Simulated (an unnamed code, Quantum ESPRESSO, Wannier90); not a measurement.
# straight Rh chain, spacing 2.14 Å: Wannier functions and conductance, part 2 of 6

Aim: a Wannier model and the conductance steps that follow from it, for this wire: straight Rh chain, spacing 2.14 Å.

Quantum ESPRESSO 7.5 and Wannier90 3.1.0; plane-wave DFT, PBE, PseudoDojo norm-conserving pseudopotentials; cross-check by the unnamed code with PAW datasets.

So far. Step 2 (Self-consistent run): The run needed 19 iterations to bring the estimated error under 1e-07 Ry.

## Step 6: Localisation, bands and conductance, with dis_win_max − E_F = 9.0

Level of this step: maximally localised Wannier functions and ballistic conductance; plane-wave DFT, PBE, PseudoDojo norm-conserving pseudopotentials (Wannier90).

The input, wan_try.win:

```
num_wann = 9
num_bands = 37
num_iter = 200
num_print_cycles = 20
conv_tol = 1e-8
conv_window = 5
guiding_centres = true
dis_num_iter = 1500
dis_conv_tol = 1e-8
dis_win_min = -13.5671
dis_win_max = 6.4329
dis_froz_max = -1.0671
search_shells = 120
fermi_energy = -2.5671

transport = true
transport_mode = bulk
one_dim_axis = z
dist_cutoff = 17.01
dist_cutoff_mode = one_dim
tran_win_min = -4.0
tran_win_max = 2.0
tran_energy_step = 0.02

bands_plot = true
bands_num_points = 96
begin kpoint_path
G 0.0 0.0 0.0 Z 0.0 0.0 0.5
end kpoint_path

begin projections
Rh:s;p;d
end projections

begin unit_cell_cart
ang
  8.0000000000 0.0000000000 0.0000000000
  0.0000000000 8.0000000000 0.0000000000
  0.0000000000 0.0000000000 2.1390000000
end unit_cell_cart

begin atoms_frac
  Rh 0.0000000000 0.0000000000 0.0000000000
end atoms_frac

mp_grid = 1 1 16
begin kpoints
  0.0 0.0 0.0000000000
  0.0 0.0 0.0625000000
  0.0 0.0 0.1250000000
  0.0 0.0 0.1875000000
  0.0 0.0 0.2500000000
  0.0 0.0 0.3125000000
  0.0 0.0 0.3750000000
  0.0 0.0 0.4375000000
  0.0 0.0 0.5000000000
  0.0 0.0 0.5625000000
  0.0 0.0 0.6250000000
  0.0 0.0 0.6875000000
  0.0 0.0 0.7500000000
  0.0 0.0 0.8125000000
  0.0 0.0 0.8750000000
  0.0 0.0 0.9375000000
end kpoints
```

Command:

```sh
$ OMP_NUM_THREADS=1 wannier90.x wan_try > wan_try.run.log
```

The program printed:

```text
+---------------------------------------------------+
             |                                                   |
             |                   WANNIER90                       |
             |                                                   |
             +---------------------------------------------------+
             |                                                   |
             |        Welcome to the Maximally-Localized         |
             |        Generalized Wannier Functions code         |
[...]
|  Wannier90 Developer Group:                       |
             |    Giovanni Pizzi    (EPFL)                       |
             |    Valerio Vitale    (Cambridge)                  |
             |    David Vanderbilt  (Rutgers University)         |
             |    Nicola Marzari    (EPFL)                       |
             |    Ivo Souza         (Universidad del Pais Vasco) |
             |    Arash A. Mostofi  (Imperial College London)    |
             |    Jonathan R. Yates (University of Oxford)       |
[...]
|  For the full list of Wannier90 3.x authors,      |
             |  please check the code documentation and the      |
             |  README on the GitHub page of the code            |
[...]
|  Please cite                                      |
[...]
|  [ref] "Wannier90 as a community code:            |
             |        new features and applications",            |
             |        G. Pizzi et al., J. Phys. Cond. Matt. 32,  |
             |        165902 (2020).                             |
[...]
|  in any publications arising from the use of      |
             |  this code. For the method please cite            |
[...]
|  [ref] "Maximally Localized Generalised Wannier   |
             |         Functions for Composite Energy Bands"     |
             |         N. Marzari and D. Vanderbilt              |
             |         Phys. Rev. B 56 12847 (1997)              |
[...]
|  [ref] "Maximally Localized Wannier Functions     |
             |         for Entangled Energy Bands"               |
             |         I. Souza, N. Marzari and D. Vanderbilt    |
             |         Phys. Rev. B 65 035109 (2001)             |
[...]
| Copyright (c) 1996-2020                           |
             |        The Wannier90 Developer Group and          |
             |        individual contributors                    |
[...]
|      Release: 3.1.0        5th March    2020      |
[...]
| This program is free software; you can            |
[...]
|                        Shell   # Nearest-Neighbours                        |
 |                        -----   --------------------                        |
 |                          1               2                                 |
 |                          5               4                                 |
[...]
| Completeness relation is fully satisfied [Eq. (B1), PRB 56, 12847 (1997)]  |
[...]
|                  b_k Vectors (Ang^-1) and Weights (Ang^2)                  |
 |                  ----------------------------------------                  |
 |            No.         b_k(x)      b_k(y)      b_k(z)        w_b           |
 |            ---        --------------------------------     --------        |
 |             1         0.000000    0.000000    0.183590    14.834462        |
 |             2         0.000000    0.000000   -0.183590    14.834462        |
 |             3         0.785398    0.000000    0.000000     0.810569        |
 |             4         0.000000    0.785398    0.000000     0.810569        |
 |             5         0.000000   -0.785398    0.000000     0.810569        |
 |             6        -0.785398    0.000000    0.000000     0.810569        |
[...]
|                           b_k Directions (Ang^-1)                          |
 |                           -----------------------                          |
 |            No.           x           y           z                         |
 |            ---        --------------------------------                     |
 |             1         0.000000    0.000000    0.183590                     |
 |             2         0.785398    0.000000    0.000000                     |
 |             3         0.000000    0.785398    0.000000                     |
[...]
 *============================================================================*

 Starting a new Wannier90 calculation ...

 Reading overlaps from wan_try.mmn

 Reading projections from wan_try.amn

 *------------------------------- DISENTANGLE --------------------------------*
 +----------------------------------------------------------------------------+
 |                              Energy  Windows                               |
 |                              ---------------                               |
 |                   Outer:  -13.56710  to    6.43290  (eV)                   |
 |                   Inner:  -13.56710  to   -1.06710  (eV)                   |
 +----------------------------------------------------------------------------+
 Error at k-point    7 ndimwin  8 num_wann  9
 Exiting.......
 dis_windows: Energy window contains fewer states than number of target WFs
[the rest left out]
[key lines of the parts left out:]
|  Fermi energy (eV)                         :            -2.567             |
```

Hardware: 1 MPI rank of Arm Neoverse V2, shared host.

The program refused the input before any cycle.

The fault put into the input: an outer window with fewer states than Wannier functions at some k (dis_win_max − E_F = 9.0).

The outer window must hold at least num_wann states at every k: widen it, with enough bands computed to fill it.

(Continued in part 3 of 6.)

[Logs are printed without paths, hosts, clocks, repeated set-up lines and the standing remarks that a program may print on its own settings, such as how far it seeks lower states.]

[Hosts, paths, dates, database ids (printed as entryN), source tags and the programs' standing remarks are cut or masked in the printed files.]

[Maps of the electrostatic potential energy from the unnamed code leave out the sawtooth potential of an applied field or a dipole correction, so their vacuum need not be flat; planar profiles and work functions include it.]
